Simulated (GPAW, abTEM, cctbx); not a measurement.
## (ZrC)2(TaC)2: the scripts behind a bonding study

Short scripts, each with its output. The cell is a (ZrC)2(TaC)2 superlattice along [001] of the rock-salt type, started at the mean lattice constant and relaxed freely, with no substrate.

### 1. Build the all-electron density and subtract free atoms

```text
cell
1.0
     3.242958590    0.000000000    0.000000000
     0.000000000    3.242958590    0.000000000
     0.000000000    0.000000000    9.168073290
Ta Zr C
2 2 4
Direct
0.500000000 0.000000000 0.374411440
0.000000000 0.500000000 0.625588560
0.500000000 0.000000000 0.873143920
0.000000000 0.500000000 0.126856080
0.000000000 0.500000000 0.866930880
0.500000000 0.000000000 0.133069120
0.000000000 0.500000000 0.380634370
0.500000000 0.000000000 0.619365630
```

```python
import numpy as np
from ase.io import read
from ase.units import Bohr
from gpaw import GPAW, PW, FermiDirac
from gpaw.calculator import GPAW as OldGPAW
from gpaw.mpi import serial_comm, world
from scipy.special import erfc
from scipy.spatial import cKDTree

atoms = read("cell.vasp")
atoms.calc = GPAW(mode=PW(550), xc="PBE", kpts={"size": (8, 8, 3), "gamma": True},
                 occupations=FermiDirac(0.1), maxiter=120, symmetry={"tolerance": 1e-5}, txt="scf.txt")
atoms.get_potential_energy()
rho = atoms.calc.get_all_electron_density(gridrefinement=2)
moments = atoms.get_magnetic_moments() if atoms.calc.get_number_of_spins() == 2 else np.zeros(len(atoms))
total = atoms.get_magnetic_moment() if moments.any() else 0.0
if world.rank == 0:
    free = OldGPAW(mode=PW(550), xc="PBE", txt=None, communicator=serial_comm)
    neutral = atoms.copy()
    neutral.set_initial_magnetic_moments(None)
    free.initialize(neutral)
    free.set_positions(neutral)
    drho = rho - free.get_all_electron_density(gridrefinement=2)
    # GPAW starts from confined atoms: exchange their smooth part for that of the datasets' free atoms
    h = np.stack(np.meshgrid(*[np.fft.fftfreq(n, 1 / n) for n in drho.shape], indexing="ij"), -1)
    gabs = np.linalg.norm(h @ atoms.cell.reciprocal(), axis=-1)
    tails = np.fft.fftn(free.get_pseudo_density(gridrefinement=2))
    g, form, v0 = np.linspace(0, gabs.max(), 1500), {}, 0
    for e in set(atoms.symbols):
        idx = atoms.symbols.search(e)
        d = free.setups[idx[0]].data
        r, w = d.rgd.r_g * Bohr, d.rgd.r_g**2 * d.rgd.dr_g
        j0 = np.sinc(2 * g[:, None] * r)
        smooth = sum(f * p**2 for f, p in zip(d.f_j, d.phit_jg)) + np.sqrt(4 * np.pi) * d.nct_g
        full = sum(f * p**2 for f, p in zip(d.f_j, d.phi_jg)) + np.sqrt(4 * np.pi) * d.nc_g
        phase = sum(np.exp(-2j * np.pi * h @ s) for s in atoms.get_scaled_positions()[idx])
        tails -= np.interp(gabs, g, j0 @ (smooth * w)) * phase * drho.size / atoms.get_volume()
        form[e] = j0 @ (full * w)
        v0 += 2 * np.pi / 3 * 14.3996 * (full * w * r**2).sum() * len(idx)  # V A^3
    tails *= 0.5 * erfc((gabs - 1.8) / 0.25)  # the tails differ at long wavelengths alone
    drho += np.fft.ifftn(tails).real  # crystal minus superposed spherical free atoms
    np.save("drho.npy", drho)
    dv = atoms.get_volume() / drho.size
    print("grid", drho.shape, " electrons %.3f" % (rho.sum() * dv), " moved by bonding %.3f e" % (abs(drho).sum() * dv / 2))
    pts = np.indices(drho.shape).reshape(3, -1).T / drho.shape @ atoms.cell
    shifts = (np.indices((3, 3, 3)).reshape(3, -1).T - 1) @ atoms.cell
    images = (atoms.positions[None] + shifts[:, None]).reshape(-1, 3)
    dist, idx = cKDTree(images).query(pts, k=4)
    out = drho.ravel()[dist[:, 0] > 0.5]
    print("deformation density beyond 0.5 A of the nuclei: max %.3f, min %.3f e/A^3" % (out.max(), out.min()))
    tie = dist < dist[:, :1] + 1e-4
    q = -np.bincount((idx % len(atoms))[tie], (drho.ravel()[:, None] / tie.sum(1, keepdims=True) * tie)[tie], len(atoms)) * dv
    print("atom        x       y       z   Voronoi charge  moment")
    for a, s, c, m in zip(atoms, atoms.get_scaled_positions(), q, moments):
        print("%-2s%-3d %7.4f %7.4f %7.4f %10.3f %10.2f" % (a.symbol, a.index + 1, *s, c, m))
    np.savez("free.npz", g=g, **form)
    print("mean inner potential of superposed free atoms %.3f V" % (v0 / atoms.get_volume()))
    print("total magnetic moment %.3f muB" % total)
```

```console
$ OMP_NUM_THREADS=1 mpirun -n 4 gpaw python run.py > gpaw.log
```

```text
grid (36, 36, 100)  electrons 250.000  moved by bonding 2.126 e
deformation density beyond 0.5 A of the nuclei: max 0.124, min -0.115 e/A^3
atom        x       y       z   Voronoi charge  moment
Ta1    0.5000  0.0000  0.3744      0.538       0.00
Ta2    0.0000  0.5000  0.6256      0.538       0.00
Zr3    0.5000  0.0000  0.8731      0.414       0.00
Zr4    0.0000  0.5000  0.1269      0.414       0.00
C 5    0.0000  0.5000  0.8669     -0.492       0.00
C 6    0.5000  0.0000  0.1331     -0.492       0.00
C 7    0.0000  0.5000  0.3806     -0.460       0.00
C 8    0.5000  0.0000  0.6194     -0.460       0.00
mean inner potential of superposed free atoms 29.214 V
total magnetic moment 0.000 muB
```

Time: 35 s on 4 cores of Arm Neoverse V1 (shared host), peak memory 0.97 GiB.

### 2. Fourier-transform the difference

```python
from cctbx import adptbx, crystal, miller, xray
from cctbx.eltbx import tiny_pse
import numpy as np

cs = crystal.symmetry(unit_cell=(3.243, 3.243, 9.1681, 90, 90, 90), space_group_symbol='Hall: P 4ab 2ab -1ab')  # P4/nmm
atoms = [  # label, site, U (iso, or U11 U22 U33 U12 U13 U23 in A^2), occupancy
    ("Ta1", (0.5, 0, 0.37441), 0.0000, 1),
    ("Zr1", (0.5, 0, 0.87314), 0.0000, 1),
    ("C1", (0, 0.5, 0.86693), 0.0000, 1),
    ("C2", (0, 0.5, 0.38063), 0.0000, 1),
]
xs = xray.structure(crystal_symmetry=cs)
for label, site, u, occ in atoms:
    u = adptbx.u_cif_as_u_star(cs.unit_cell(), u) if isinstance(u, tuple) else u
    xs.add_scatterer(xray.scatterer(label, site=site, u=u, occupancy=occ))
xs.scattering_type_registry(table="wk1995")
drho = np.load("drho.npy")
T = np.array([[1, 0, 0], [0, 1, 0], [0, 0, 1]])  # conventional axes in terms of the primitive ones
dF = np.fft.ifftn(drho) * 96.41861  # electrons a conventional cell, indexed by primitive hkl
ms = miller.build_set(cs, anomalous_flag=False, d_min=0.9).sort("resolution")
iam = ms.structure_factors_from_scatterers(xs, algorithm="direct").f_calc()
p1 = xs.expand_to_p1()
z = np.array([tiny_pse.table(sc.scattering_type).atomic_number() for sc in p1.scatterers()])
x = np.array(p1.sites_frac())
free = np.load("free.npz")
print("static structure factors of the conventional cell: F in electrons, V (Mott-Bethe) in volts")
print("   h  k  l      d  |F| table  |F| free   |F| DFT   change   |V| free  |V| DFT  change %")
for h, d, table in list(zip(ms.indices(), ms.d_spacings().data(), iam.data()))[:16]:
    df = dF[tuple(np.rint(np.linalg.solve(T, h)).astype(int))]
    phase = np.exp(2j * np.pi * x @ h)
    f = sum(np.interp(1 / d, free["g"], free[sc.scattering_type]) * p for sc, p in zip(p1.scatterers(), phase))
    fz = (z * phase).sum()
    c = 14.3996 * d * d / (np.pi * cs.unit_cell().volume())
    v0, v1 = abs(fz - f) * c, abs(fz - f - df) * c
    print("%4d%3d%3d %7.4f %9.3f %9.3f %9.3f %8.3f %9.3f %8.3f %8s" % (h + (d, abs(table), abs(f), abs(f + df), abs(f + df) - abs(f), v0, v1, "%.1f" % (100 * (v1 / v0 - 1)) if v0 > 0.02 else "-")))
```

```console
$ python run.py
```

```text
static structure factors of the conventional cell: F in electrons, V (Mott-Bethe) in volts
   h  k  l      d  |F| table  |F| free   |F| DFT   change   |V| free  |V| DFT  change %
   0  0  1  9.1681    47.469    47.423    47.284   -0.139     1.054    1.608     52.6
   0  0  2  4.5841     2.991     2.991     3.053    0.061     0.327    0.266    -18.7
   1  0  1  3.0574    44.352    44.298    44.275   -0.023     1.253    1.264      0.8
   0  0  3  3.0560    42.000    41.947    41.635   -0.313     0.791    0.929     17.5
   1  0  2  2.6475   173.795   173.653   172.187   -1.466     9.467    9.955      5.2
   1  1  0  2.2931   195.200   194.984   195.607    0.623    13.752   13.597     -1.1
   0  0  4  2.2920   194.888   194.672   195.248    0.576    13.700   13.556     -1.0
   1  1  1  2.2246    42.551    42.466    42.450   -0.016     1.228    1.232      0.3
   1  0  3  2.2241    41.338    41.249    41.133   -0.116     0.952    0.979      2.9
   1  1  2  2.0509     2.430     2.427     2.437    0.010     0.178    0.176     -1.1
   1  0  4  1.8717     4.015     4.008     3.964   -0.044     0.195    0.202      3.8
   1  1  3  1.8342    38.793    38.635    38.552   -0.083     0.815    0.828      1.6
   0  0  5  1.8336    42.855    42.709    42.706   -0.003     1.469    1.469      0.0
   2  0  0  1.6215   171.856   171.676   171.692    0.016     9.789    9.787     -0.0
   1  1  4  1.6211   171.619   171.438   171.420   -0.018     9.756    9.758      0.0
   2  0  1  1.5967    39.162    38.983    39.011    0.028     1.055    1.051     -0.3
```

Time: 0.33 s on 1 core of Arm Neoverse V1 (shared host), peak memory 0.09 GiB.

### 3. Propagate a plane wave with and without the bonding term

```python
import abtem
import numpy as np
from ase.build import make_supercell
from ase.io import read

abtem.config.set({"dask.lazy": False, "fft": "fftw", "diagnostics.progress_bar": False})
M = [[0, 1, 0], [0, 0, 1], [1, 0, 0]]  # rows: x, y and beam direction in the primitive cell's axes
unit = make_supercell(read("cell.vasp"), M)
unit.set_cell(list(unit.cell.lengths()) + [90, 90, 90], scale_atoms=True)
unit.positions[:, 2] += 0.8107  # keeps atomic planes off the slice boundaries
unit.wrap()
slab = unit * (2, 2, 180)
print(slab.get_chemical_formula(), "| box %.2f x %.2f x %.2f A" % tuple(slab.cell.lengths()))

# change of the potential by bonding, from the DFT deformation density (Poisson's equation term by term)
drho = np.load("drho.npy")
prim = read("cell.vasp")
h = np.stack(np.meshgrid(*[np.fft.fftfreq(n, 1 / n) for n in drho.shape], indexing="ij"), -1).reshape(-1, 3).astype(int)
g2 = ((h @ prim.cell.reciprocal()) ** 2).sum(1)
keep = (g2 > 0) & (g2 < 2.5**2)
shape = (93, 262, 20)
vg = np.zeros(shape, complex)
hm = h[keep] @ np.array(M).T
move = np.exp(-2j * np.pi * hm[:, 2] * (0.8107 / unit.cell[2, 2] - 0.5 / shape[2]))  # the same shift, sampled at mid-points
vg[tuple(hm.T % np.array(shape)[:, None])] = -14.3996 / np.pi * (np.fft.fftn(drho).ravel() / drho.size)[keep] / g2[keep] * move
dV = np.fft.ifftn(vg).real * vg.size
dV = dV.reshape(93, 262, 2, 10).mean(3) * unit.cell[2, 2] / 2  # V A, projected in each slice
dV = np.tile(dV.transpose(2, 0, 1), (180, 2, 2))


def build(atoms):
    p = abtem.Potential(atoms, gpts=(186, 524), slice_thickness=[slab.cell[2, 2] / 360] * 360,
                        parametrization="lobato", projection="infinite", exit_planes=30).build()
    p.array[:] += BONDING * dV
    return p


sigmas = {'Ta': 0.063, 'Zr': 0.071, 'C': 0.093}  # r.m.s. displacement along each axis, A
u = np.array([sigmas[s] for s in slab.symbols])[:, None]
rng = np.random.default_rng(873)


def potentials():
    for _ in range(3):  # frozen phonons, one configuration at a time
        atoms = slab.copy()
        atoms.positions += u * rng.standard_normal((len(atoms), 3))
        atoms.wrap()
        yield build(atoms)


for label, BONDING in (("IAM", 0.0), ("DFT", 1.0)):
    print("=====", label)
    rng = np.random.default_rng(873)  # the same displacements for both
    potential = build(slab)
    print("grid", potential.gpts, "slices", potential.num_slices)
    thickness = potential.exit_thicknesses
    wave = abtem.PlaneWave(energy=200000)
    dp = np.mean([wave.multislice(p).diffraction_patterns(max_angle="valid").array for p in potentials()], axis=0)
    hkl = [(0, 0, 0), (0, 0, 1), (0, 0, 2), (0, 1, 0), (0, 1, 1), (0, 0, 3), (0, 1, 2)]
    nx, ny = dp.shape[-2:]
    print("intensity of each beam, fraction of the incident wave")
    print("  t (A)" + "".join("%9s" % " ".join(map(str, h)) for h in hkl) + "  diffuse    total")
    grid = np.zeros((nx, ny), bool)
    grid[nx // 2 % 2::2, ny // 2 % 2::2] = True
    for t, a in list(zip(thickness, dp))[1:]:
        idx = [np.rint(np.array(M) @ np.linalg.solve([[1, 0, 0], [0, 1, 0], [0, 0, 1]], h)).astype(int) for h in hkl]
        print("%7.1f" % t + "".join("%9.5f" % a[nx // 2 + i[0] * 2, ny // 2 + i[1] * 2] for i in idx) + "%9.4f%9.4f" % (a[~grid].sum(), a.sum()))
```

```console
$ python run.py
```

```text
C2880Ta1440Zr1440 | box 6.49 x 18.34 x 583.73 A
===== IAM
grid (186, 524) slices 360
intensity of each beam, fraction of the incident wave
  t (A)    0 0 0    0 0 1    0 0 2    0 1 0    0 1 1    0 0 3    0 1 2  diffuse    total
   48.6  0.71853  0.00186  0.00009  0.00005  0.00197  0.00111  0.00586   0.0600   0.9938
   97.3  0.57609  0.00096  0.00021  0.00004  0.00163  0.00014  0.00481   0.0985   0.9887
  145.9  0.43894  0.00570  0.00037  0.00021  0.00581  0.00069  0.01744   0.1435   0.9828
  194.6  0.34674  0.00796  0.00034  0.00031  0.00766  0.00085  0.03408   0.1791   0.9774
  243.2  0.32756  0.00962  0.00030  0.00031  0.00876  0.00085  0.04128   0.1965   0.9738
  291.9  0.29654  0.00972  0.00037  0.00032  0.01012  0.00201  0.04617   0.2095   0.9703
  340.5  0.30370  0.00686  0.00033  0.00025  0.00989  0.00432  0.04488   0.2218   0.9670
  389.2  0.33264  0.00412  0.00024  0.00021  0.00879  0.00765  0.03861   0.2311   0.9639
  437.8  0.34520  0.00150  0.00012  0.00022  0.00621  0.01080  0.03163   0.2444   0.9604
  486.4  0.33607  0.00072  0.00015  0.00017  0.00321  0.01223  0.02030   0.2643   0.9560
  535.1  0.34783  0.00210  0.00015  0.00014  0.00094  0.01190  0.01041   0.2887   0.9504
  583.7  0.38261  0.00513  0.00034  0.00007  0.00005  0.00997  0.00774   0.3095   0.9449
===== DFT
grid (186, 524) slices 360
intensity of each beam, fraction of the incident wave
  t (A)    0 0 0    0 0 1    0 0 2    0 1 0    0 1 1    0 0 3    0 1 2  diffuse    total
   48.6  0.71931  0.00334  0.00007  0.00005  0.00188  0.00117  0.00557   0.0602   0.9938
   97.3  0.58223  0.00365  0.00014  0.00004  0.00154  0.00035  0.00382   0.1001   0.9885
  145.9  0.45591  0.01359  0.00029  0.00023  0.00569  0.00217  0.01000   0.1480   0.9821
  194.6  0.36596  0.01973  0.00031  0.00030  0.00788  0.00194  0.02239   0.1867   0.9762
  243.2  0.34574  0.02558  0.00034  0.00031  0.00886  0.00092  0.02796   0.2065   0.9720
  291.9  0.30337  0.02834  0.00054  0.00032  0.01025  0.00022  0.03368   0.2231   0.9677
  340.5  0.28939  0.02566  0.00067  0.00028  0.01006  0.00215  0.03503   0.2399   0.9633
  389.2  0.29837  0.02345  0.00075  0.00026  0.00928  0.00811  0.03122   0.2527   0.9592
  437.8  0.29184  0.01979  0.00066  0.00024  0.00759  0.01705  0.02684   0.2696   0.9547
  486.4  0.25942  0.01777  0.00092  0.00020  0.00579  0.02552  0.01940   0.2928   0.9493
  535.1  0.23365  0.02053  0.00070  0.00017  0.00326  0.03212  0.01079   0.3214   0.9424
  583.7  0.22437  0.03222  0.00069  0.00009  0.00147  0.03223  0.00649   0.3476   0.9356
```

Time: 2 min.

[Outputs are excerpts: Python notices, other lines and further rows are left out; steps that failed or that the build refused (PBEsol, TPSS) are not shown.]

[Logs are printed without paths, hosts, clocks, repeated set-up lines and the standing remarks that a program may print on its own settings, such as how far it seeks lower states.]
